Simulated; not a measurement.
# Calculated records

### Random alloy of the diamond Si-C (dilute carbon) line, x = 0.0156 (64 atoms): cost and accuracy of settings

The cell holds 64 atoms: 63 Si and 1 C. Its edges and angles: a = 10.877 Å, b = 10.877 Å, c = 10.877 Å, α = 90.0°, β = 90.0°, γ = 90.0°. It derives from Si (diamond Si-C (dilute carbon)) and C, repeated 2×2×2. diamond Si-C (dilute carbon): 64 atoms, 1 of 64 Si sites given to C at random, cell and internal coordinates interpolated linearly between the end members (Vegard's rule); not relaxed, displaced by a Gaussian of 0.02 A. Lattice constants are starting values near those of PBE.

| Property | Result |
| --- | --- |
| method | Kohn-Sham DFT, PBE, PAW (set soft_2), plane waves (and 3 further levels or steps) |
| program | unnamed code |
| settings of one run | cutoff 420 eV, 1×1×1 k-mesh, fixed occupations, threads 4, repeats 1×1×1, PAW set soft 2 |
| cost | 9 runs, 2.9 min in all on 4 threads of Arm Neoverse V1, shared host (the runs of this entry) |
| notes | One k-point samples the zone, so gaps and level spacings can miss the band edges. At 64 atoms the run with support functions medium takes roughly 3.9 times the time of plane waves (whose run also made extra analyses, so the like-for-like ratio is larger), in 9 SCF cycles against 8. The geometry was built by rule, was displaced at random and isn’t relaxed at this level: its force components are 0.45 eV/Å r.m.s. The host structure and its lattice constant were typed by rule, without a check against the phase diagram. Only the Γ point is sampled, in a cell whose shortest periodic width is 11 Å. |
| free energy per atom | -629.6327 eV/atom |
| density | 2.299 g/cm³ |
| pressure | 1.352 GPa |
| r.m.s. force component | 0.4531 eV/Å |
| spacing of highest filled and lowest empty level | 0.4062 eV |
| wall time of the 8 DFT runs | 2.9 min |

No finished run tests a higher cutoff or a denser k-mesh on its own, so convergence there is open. Of the numerical variants, scf.occupations.method = "methfessel_paxton" and scf.occupations.width = 0.005 (0.0022 %), support functions medium (0.035 %) and cutoff 300 eV (0.82 %) stay within 1 % of the reference; cutoff 200 eV (4.2 %) lies over 1 %. Dispersion D3(BJ) (9.6 %) is in doubt, since the dispersion model switches parameters near this geometry. The change to functional r2SCAN (500 eV) moves the forces by 14 meV/Å r.m.s. (3.2 %). Left aside here: dispersion D3(BJ) (43 meV/Å) and spin polarised (0.007 meV/Å).

[Hosts, paths, dates, database ids (printed as entryN), source tags and the programs' standing remarks are cut or masked in the printed files.]
